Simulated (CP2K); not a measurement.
# Core excitations of allylamine

Wanted: line positions and strengths at the N K edge of allylamine.

Main program and level: CP2K 2026.2; linear-response TDDFT with core-valence separation, all-electron GAPW.

**1. The starting structure**

Bond lengths: C1–C2 1.340 Å, C2–C3 1.493 Å, C3–N4 1.454 Å, C1–H5 1.085 Å, C1–H6 1.086 Å, C2–H7 1.088 Å, C3–H8 1.095 Å, C3–H9 1.096 Å, N4–H10 1.019 Å, N4–H11 1.018 Å. Angles: C1–C2–C3 124.7°, C1–C2–H7 119.0°, C3–C2–H7 116.3°, C2–C1–H5 121.8°, C2–C1–H6 120.6°, H5–C1–H6 117.6°, C2–C3–N4 109.3°, C2–C3–H8 109.1°, C2–C3–H9 111.6°, N4–C3–H8 109.4°, N4–C3–H9 109.7°, H8–C3–H9 107.6°, C3–N4–H10 108.6°, C3–N4–H11 109.0°.

**2. Relaxing the start structure**

The start structure is a rough guess, built from the bonding pattern.

run.inp reads:

```
&GLOBAL
  PROJECT mol
  RUN_TYPE GEO_OPT
  PRINT_LEVEL LOW
  PREFERRED_DIAG_LIBRARY SCALAPACK
&END GLOBAL
&MOTION
  &GEO_OPT
    OPTIMIZER BFGS
    MAX_ITER 60
    MAX_FORCE 6.0E-4
    MAX_DR 6.0E-3
    RMS_DR 3.0E-3
  &END GEO_OPT
&END MOTION
&FORCE_EVAL
  &DFT
    BASIS_SET_FILE_NAME BASIS_MOLOPT_UZH
    POTENTIAL_FILE_NAME POTENTIAL_UZH
    CHARGE 0
    &MGRID
      CUTOFF 320
      REL_CUTOFF 40
    &END MGRID
    &SCF
      EPS_SCF 1.0E-6
      MAX_SCF 60
    &END SCF
    &XC
      &XC_FUNCTIONAL PBE
      &END XC_FUNCTIONAL
    &END XC
  &END DFT
  &SUBSYS
    &CELL
      ABC 13 13 13
      PERIODIC XYZ
    &END CELL
    &TOPOLOGY
      &CENTER_COORDINATES
      &END CENTER_COORDINATES
    &END TOPOLOGY
    &COORD
      C     1.798600   -0.048100    0.182400
      C     0.623400    0.579800    0.042100
      C    -0.605900   -0.038100   -0.537600
      N    -1.681800    0.022900    0.438600
      H     1.935300   -1.081000   -0.121000
      H     2.652500    0.467500    0.611000
      H     0.538900    1.617500    0.359000
      H    -0.898000    0.517200   -1.434900
      H    -0.433500   -1.078900   -0.832900
      H    -1.419400   -0.538900    1.247500
      H    -2.510100   -0.420100    0.045900
    &END COORD
    &KIND C
      BASIS_SET TZV2P-MOLOPT-PBE-GTH-q4
      POTENTIAL GTH-PBE-q4
    &END KIND
    &KIND N
      BASIS_SET TZV2P-MOLOPT-PBE-GTH-q5
      POTENTIAL GTH-PBE-q5
    &END KIND
    &KIND H
      BASIS_SET TZV2P-MOLOPT-PBE-GTH-q1
      POTENTIAL GTH-PBE-q1
    &END KIND
  &END SUBSYS
&END FORCE_EVAL
```

On the command line:

```console
$ OMP_NUM_THREADS=2 cp2k.psmp -i run.inp -o run.out
```

Numbers of over 12 decimals in the logs are rounded to 6 here.

Log:

```text
 [... set-up and first SCF ...]
    14 DIIS/Diag.  0.53E-06    1.2     0.00000061       -31.1449179882 -1.13E-11
  *** SCF run converged in    14 steps ***
  Electronic density on regular grids:        -24.0000000000       -0.0000000000
  Core density on regular grids:               23.9999999983       -0.0000000017
  Total charge density on r-space grids:       -0.0000000017
  Total charge density g-space grids:          -0.0000000017
  Overlap energy of the core charge distribution:               2.58761e-06
[...]
Total charge density on r-space grids:       -0.0000000013
  Total charge density g-space grids:          -0.0000000013
  Overlap energy of the core charge distribution:               2.34729e-06
  Self energy of the core charge distribution:                -74.686783
  Core Hamiltonian energy:                                     23.319055
  Hartree energy:                                              30.472753
  Exchange-correlation energy:                                -10.251957
  Total energy:                                               -31.146931
 ENERGY| Total FORCE_EVAL ( QS ) energy [hartree]            -31.146931
```

It took 3.5 min on 2 threads of Arm Neoverse V2, shared host; peak memory 1.1 GiB; 5.8 min of CPU time.

The optimisation converged. Bond lengths (Å): C1–C2 1.337, C2–C3 1.501, C3–N4 1.475, C–H 1.090 to 1.107, N–H 1.021.

**3. N K edge, PBEh(45%), aug-cc-pVDZ**

One atom of each bonding pattern is excited: N4 (bonded to C and 2 H).

run.inp reads:

```
&GLOBAL
  PROJECT mol
  RUN_TYPE ENERGY
  PRINT_LEVEL LOW
  PREFERRED_DIAG_LIBRARY SCALAPACK
&END GLOBAL
&FORCE_EVAL
  &DFT
    BASIS_SET_FILE_NAME EMSL_BASIS_SETS
    POTENTIAL_FILE_NAME POTENTIAL
    AUTO_BASIS RI_XAS MEDIUM
    CHARGE 0
    &MGRID
      CUTOFF 300
      REL_CUTOFF 50
      NGRIDS 5
    &END MGRID
    &QS
      METHOD GAPW
    &END QS
    &POISSON
      PERIODIC NONE
      PSOLVER WAVELET
    &END POISSON
    &SCF
      SCF_GUESS ATOMIC
      EPS_SCF 1.0E-07
      MAX_SCF 60
    &END SCF
    &XC
      &XC_FUNCTIONAL
        &HYB_GGA_XC_PBEH
          _BETA 0.45
        &END HYB_GGA_XC_PBEH
      &END XC_FUNCTIONAL
      &HF
        FRACTION 0.45
        &MEMORY
          MAX_MEMORY 3600
        &END MEMORY
      &END HF
    &END XC
    &XAS_TDP
      &DONOR_STATES
        DEFINE_EXCITED BY_INDEX
        ATOM_LIST 4
        STATE_TYPES 1s
        N_SEARCH 4
        LOCALIZE
      &END DONOR_STATES
      TAMM_DANCOFF T
      N_EXCITED 30
      GRID N 150 200
      &KERNEL
        RI_REGION 3
        &XC_FUNCTIONAL
          &HYB_GGA_XC_PBEH
            _BETA 0.45
          &END HYB_GGA_XC_PBEH
        &END XC_FUNCTIONAL
        &EXACT_EXCHANGE
          FRACTION 0.45
        &END EXACT_EXCHANGE
      &END KERNEL
    &END XAS_TDP
    &LOCALIZE
    &END LOCALIZE
  &END DFT
  &SUBSYS
    &CELL
      ABC 14 14 14
      PERIODIC NONE
    &END CELL
    &TOPOLOGY
      &CENTER_COORDINATES
      &END CENTER_COORDINATES
    &END TOPOLOGY
    &COORD
      C     1.823532   -0.021325    0.168867
      C     0.633843    0.576000    0.048100
      C    -0.593543   -0.075229   -0.520245
      N    -1.705245    0.012508    0.445089
      H     1.974989   -1.054181   -0.152647
      H     2.685424    0.499478    0.585961
      H     0.498900    1.605815    0.391275
      H    -0.907321    0.476811   -1.421843
      H    -0.345911   -1.104242   -0.844066
      H    -1.500274   -0.560081    1.266004
      H    -2.564394   -0.355552    0.033505
    &END COORD
    &KIND C
      BASIS_SET aug-cc-pVDZ
      POTENTIAL ALL
    &END KIND
    &KIND N
      BASIS_SET aug-cc-pVDZ
      POTENTIAL ALL
    &END KIND
    &KIND H
      BASIS_SET aug-cc-pVDZ
      POTENTIAL ALL
    &END KIND
  &END SUBSYS
&END FORCE_EVAL
```

Log:

```text
[banner, memory and clock lines left out]
 [... set-up lines ...]
 [... banner ...]
 TOTAL NUMBERS AND MAXIMUM NUMBERS
  Total number of            - Atomic kinds:                                   3
                             - Atoms:                                         11
                             - Shell sets:                                    67
                             - Shells:                                        71
                             - Primitive Cartesian functions:                117
                             - Cartesian basis functions:                    163
                             - Spherical basis functions:                    155
  Maximum angular momentum of the orbital basis functions:                     2
 SCF PARAMETERS         Density guess:                                    ATOMIC
                        max_scf:                                              60
                        max_scf_history:                                       0
                        max_diis:                                              4
                        eps_scf:                                        1.00E-07
                        eps_scf_history:                                0.00E+00
                        eps_diis:                                       1.00E-01
                        eps_eigval:                                     1.00E-05
                        level_shift [a.u.]:                             0.000000
                        Mixing method:                           DIRECT_P_MIXING
                        No outer SCF
 Extrapolation method: initial_guess
 Number of electrons:                                                         32
 Number of occupied orbitals:                                                 16
 Number of molecular orbitals:                                                16
 Number of orbital functions:                                                155
 Number of independent orbital functions:                                    155
 SCF WAVEFUNCTION OPTIMIZATION
  Step     Update method      Time    Convergence         Total energy    Change
     1 P_Mix/Diag. 0.40E+00    8.5     0.71961420      -173.9930556067 -1.74E+02
     2 P_Mix/Diag. 0.40E+00    2.9     0.27246290      -173.4704486650  5.23E-01
     3 P_Mix/Diag. 0.40E+00    2.9     0.14765576      -173.2547176129  2.16E-01
     4 P_Mix/Diag. 0.40E+00    2.8     0.08962750      -173.1637001252  9.10E-02
     5 DIIS/Diag.  0.57E-02    2.8     0.08752929      -173.1233858013  4.03E-02
     6 DIIS/Diag.  0.18E-02    2.8     0.00084711      -173.0840010085  3.94E-02
     7 DIIS/Diag.  0.16E-02    2.8     0.00457791      -173.0840034090 -2.40E-06
     8 DIIS/Diag.  0.92E-03    2.8     0.00346689      -173.0840114874 -8.08E-06
     9 DIIS/Diag.  0.15E-03    2.8     0.00056457      -173.0840136468 -2.16E-06
    10 DIIS/Diag.  0.54E-04    2.8     0.00002235      -173.0840137039 -5.71E-08
    11 DIIS/Diag.  0.14E-04    2.9     0.00000710      -173.0840137063 -2.44E-09
    12 DIIS/Diag.  0.67E-05    2.8     0.00000529      -173.0840137065 -1.46E-10
    13 DIIS/Diag.  0.18E-05    2.8     0.00000212      -173.0840137065 -2.53E-11
    14 DIIS/Diag.  0.10E-05    2.8     0.00000055      -173.0840137065 -3.61E-12
    15 DIIS/Diag.  0.45E-06    2.8     0.00000029      -173.0840137065 -3.41E-13
    16 DIIS/Diag.  0.14E-06    2.8     0.00000008      -173.0840137065 -1.14E-13
  *** SCF run converged in    16 steps ***
  Electronic density on regular grids:        -24.4881068266        7.5118931734
  Core density on regular grids:               32.0000000000       -0.0000000000
  Hard and soft densities (Lebedev):         -166.1812814270     -158.6693880499
  Total Rho_soft + Rho1_hard - Rho1_soft      -32.0000002036
  Total charge density (r-space):              -0.0000002036
  Total Rho_soft + Rho0_soft (g-space):        -0.0000002566
  Overlap energy of the core charge distribution:               8.45834e-06
  Self energy of the core charge distribution:               -145.011134
  Core Hamiltonian energy:                                    -25.963983
  Hartree energy:                                              56.076969
  Exchange-correlation energy:                                 -6.232974
  Hartree-Fock Exchange energy:                               -11.070142
  GAPW| Exc from hard and soft atomic rho1:                    -8.269967
  GAPW| local Eh = 1 center integrals:                        -32.612792
  Total energy:                                              -173.084014
  !===========================================================================!
  !                              XAS TDP                                      !
  !    Starting TDDFPT driven X-rays absorption spectroscopy calculations     !
  !===========================================================================!
  # Create and initialize the XAS_TDP environment
 LOCALIZE| The spread relative to a set of orbitals is computed
 LOCALIZE| Orbitals to be localized: Those with index between          1 and        4
 LOCALIZE| Spread defined by the Berry phase operator
 LOCALIZE| Optimal unitary transformation generated by Jacobi algorithm
  XAS_TDP| Reference calculation: Restricted Closed-Shell Kohn-Sham
  XAS_TDP| Tamm-Dancoff Approximation (TDA): On
  XAS_TDP| Transition Dipole Representation: VELOCITY
  XAS_TDP| EPS_PGF_XAS: 1.0E-05 (= EPS_PGF_ORB)
  XAS_TDP| EPS_FILTER: 1.0E-10
  XAS_TDP| Radial Grid(s) Info: Kind,  na,  nr
                                   N, 150, 200
  XAS_TDP| RI Region's Radius:  3.00 Ang
  XAS_TDP| XC Kernel Functional(s) used for the kernel:
 [... set-up lines ...]
  XAS_TDP| Exact Exchange Kernel: Yes
  EXACT_EXCHANGE| Scale: 0.450
  EXACT_EXCHANGE| Potential : Coulomb
  EXACT_EXCHANGE| EPS_SCREENING: 1.0E-08
  XAS_TDP| Overlap matrix occupation:  1.00
  # Localizing core orbitals for better identification
    Spread Functional     sum_in -w_i ln(|z_in|^2)    sum_in w_i(1-|z_in|^2)
                          sum_in w_i(1-|z_in|^2)/n
    Initial Spread (Berry) :                 0.4175743851        0.4171349562
                                             0.1042837391
    Localization by iterative Jacobi rotation
    Localization  for spin   1 converged in      2 iterations
    Spread Functional     sum_in -w_i ln(|z_in|^2)    sum_in w_i(1-|z_in|^2)
                          sum_in w_i(1-|z_in|^2)/n
    Total Spread (Berry) :                   0.3661551362        0.3658348934
                                             0.0914587233
  # Diagonalize localized MOs wrt the KS matrix in the subspace of each excited
    atom for better donor state identification.
  # Assign the relevant subset of the    4  lowest energy MOs to excited atoms
                    Associated    Associated        Distance to   MO spread (Ang^2)
  Spin  MO index    atom index     atom kind    MO center (Ang)   -w_i ln(|z_ij|^2)
     1         1             4             N          1.416E-04           1.985E-02
  # Integrating the xc kernel on the atomic grids ...
      Excited atom, natoms in RI_REGION:
                 4                    8
  # Computing the RI 3-center Coulomb integrals ...
  # Computing the RI 3-center Exchange integrals for batch    1(/   1) of 1 atoms of kind: N
  # Start of calculations for donor state of type 1s for atom   4 of kind N
    The following localized MO(s) have been associated with the donor state(s)
    based on the overlap with the components of a minimal STO basis:
                                             Spin   MO index     overlap(sum)
                                                1          1          0.99567
    The next best overlap for spin 1 is 0.00000 for MO with index    1
    Mulliken population analysis retricted to the associated MO(s) yields:
                                                  Spin  MO index     charge
                                                     1         1      0.996
    Calculations done:
    First singlet XAS excitation energy (eV):                397.437303
  !===========================================================================!
  !     End of TDDFPT driven X-rays absorption spectroscopy calculations      !
  !===========================================================================!
 ENERGY| Total FORCE_EVAL ( QS ) energy [hartree]           -173.084014
```

Run time: 56 s. Hardware: 2 threads; peak memory 1.8 GiB.

155 basis functions. The leading line of an atom is its first one with 35 % of the strongest within 2.5 eV of its lowest line over the strength cut. The first lines with a strength over 0.0015, states within 0.01 eV together:

| atom | energy (eV) | states | strength, one atom |
| --- | --- | --- | --- |
| N4 (bonded to C and 2 H) | 397.44 | 1 | 0.0073 |
|  | 398.32 | 1 | 0.0177 |
|  | 398.58 | 1 | 0.0155 |
|  | 399.05 | 1 | 0.0038 |
|  | 399.74 | 1 | 0.0032 |
|  | 400.15 | 1 | 0.0059 |
|  | 400.29 | 1 | 0.0082 |

On this uncorrected scale the thresholds (GW2X ionisation energy less its shift, from the run below) lie at N4 400.0 eV; lines above them are discretised continuum.

Broadened with Gaussians of full width 0.5 eV, alike atoms added (oscillator strength per eV; rows of zeros left out):

| E (eV) | sum |
| --- | --- |
| 397.00 | 0.002 |
| 397.25 | 0.009 |
| 397.50 | 0.013 |
| 397.75 | 0.006 |
| 398.00 | 0.012 |
| 398.25 | 0.040 |
| 398.50 | 0.050 |
| 398.75 | 0.028 |
| 399.00 | 0.013 |
| 399.25 | 0.008 |
| 399.50 | 0.005 |
| 399.75 | 0.009 |
| 400.00 | 0.019 |
| 400.25 | 0.030 |
| 400.50 | 0.029 |
| 400.75 | 0.037 |
| 401.00 | 0.045 |
| 401.25 | 0.032 |
| 401.50 | 0.018 |
| 401.75 | 0.006 |
| 402.00 | 0.005 |
| 402.25 | 0.012 |
| 402.50 | 0.016 |
| 402.75 | 0.018 |
| 403.00 | 0.022 |
| 403.25 | 0.011 |
| 403.50 | 0.003 |
| 403.75 | 0.003 |
| 404.00 | 0.005 |
| 404.25 | 0.006 |
| 404.50 | 0.005 |
| 404.75 | 0.002 |
| 405.00 | 0.002 |
| 405.25 | 0.004 |

**4. GW2X correction, N K edge**

Changed: GW2X switched on. The orbitals of the earlier run with this functional and basis are copied in, so most of the SCF is skipped.

Edit run.inp of step 3 so:

```diff
@@ -25,3 +25,3 @@
     &SCF
-      SCF_GUESS ATOMIC
+      SCF_GUESS RESTART
       EPS_SCF 1.0E-07
@@ -64,2 +64,4 @@
       &END KERNEL
+      &GW2X
+      &END GW2X
     &END XAS_TDP
```

Log:

```text
 [... SCF ...]
 Total energy:                                              -173.084014
 [...]
  # Start of calculations for donor state of type 1s for atom   4 of kind N
    The following localized MO(s) have been associated with the donor state(s)
    based on the overlap with the components of a minimal STO basis:
                                             Spin   MO index     overlap(sum)
                                                1          1          0.99567
    The next best overlap for spin 1 is 0.00000 for MO with index    1
    Mulliken population analysis retricted to the associated MO(s) yields:
                                                  Spin  MO index     charge
                                                     1         1      0.996
    - GW2X correction for donor MO with spin  1 and MO index    1:
                             iteration                convergence (eV)
                                     1                       14.322590
                                     2                        2.846952
                                     3                        0.044648
                                     4                        0.000010
      Final GW2X shift for this donor MO (eV):   5.555942
    Calculations done:
    First singlet XAS excitation energy (eV):                402.993241
    Ionization potentials for XPS (GW2X):                    405.564707
  !===========================================================================!
  !     End of TDDFPT driven X-rays absorption spectroscopy calculations      !
  !===========================================================================!
 ENERGY| Total FORCE_EVAL ( QS ) energy [hartree]           -172.111246
```

Elapsed: 16 s, on 2 threads; peak memory 1.8 GiB.

The closing ENERGY line (-172.111 Ha) differs from the SCF total energy (-173.084 Ha); it is printed after the GW2X step and isn't used here.

Against PBEh(45%) in aug-cc-pVDZ, the leading line moves by +5.55 eV, to 402.99 eV.

| atom | GW2X shift (eV) | core ionisation energy (eV) | leading line (eV) | term value (eV) |
| --- | --- | --- | --- | --- |
| N4 | 5.56 | 405.56 | 402.99 | 2.57 |

**5. Another functional, N K edge**

Changed: functional from PBEh(45%) to PBE.

Edit run.inp of step 3 so:

```diff
@@ -31,12 +31,5 @@
       &XC_FUNCTIONAL
-        &HYB_GGA_XC_PBEH
-          _BETA 0.45
-        &END HYB_GGA_XC_PBEH
+        &PBE
+        &END PBE
       &END XC_FUNCTIONAL
-      &HF
-        FRACTION 0.45
-        &MEMORY
-          MAX_MEMORY 3600
-        &END MEMORY
-      &END HF
     &END XC
@@ -56,9 +49,5 @@
         &XC_FUNCTIONAL
-          &HYB_GGA_XC_PBEH
-            _BETA 0.45
-          &END HYB_GGA_XC_PBEH
+          &PBE
+          &END PBE
         &END XC_FUNCTIONAL
-        &EXACT_EXCHANGE
-          FRACTION 0.45
-        &END EXACT_EXCHANGE
       &END KERNEL
```

Log:

```text
 [... SCF ...]
 Total energy:                                              -173.039655
 [...]
  # Start of calculations for donor state of type 1s for atom   4 of kind N
    The following localized MO(s) have been associated with the donor state(s)
    based on the overlap with the components of a minimal STO basis:
                                             Spin   MO index     overlap(sum)
                                                1          1          0.99394
    The next best overlap for spin 1 is 0.00000 for MO with index    1
    Mulliken population analysis retricted to the associated MO(s) yields:
                                                  Spin  MO index     charge
                                                     1         1      0.994
    Calculations done:
    First singlet XAS excitation energy (eV):                379.721086
  !===========================================================================!
  !     End of TDDFPT driven X-rays absorption spectroscopy calculations      !
  !===========================================================================!
 ENERGY| Total FORCE_EVAL ( QS ) energy [hartree]           -173.039655
```

Run time: 44 s. Hardware: 2 threads; peak memory 1.4 GiB; 67 s of CPU time.

Against PBEh(45%) in aug-cc-pVDZ, the leading line moves by -17.21 eV, to 380.23 eV; the strength of N4's goes from 0.0073 to 0.0023, so the two may not be the same state. The next line of N4 over the strength cut lies 1.26 eV higher, against 0.88.

[end of part 1 of 2]

[Banner, clock and machine lines of the logs are left out without a mark of their own.]

[Logs are printed without paths, hosts, clocks, repeated set-up lines and the standing remarks that a program may print on its own settings, such as how far it seeks lower states.]

[Hosts, paths, dates, database ids (printed as entryN), source tags and the programs' standing remarks are cut or masked in the printed files.]
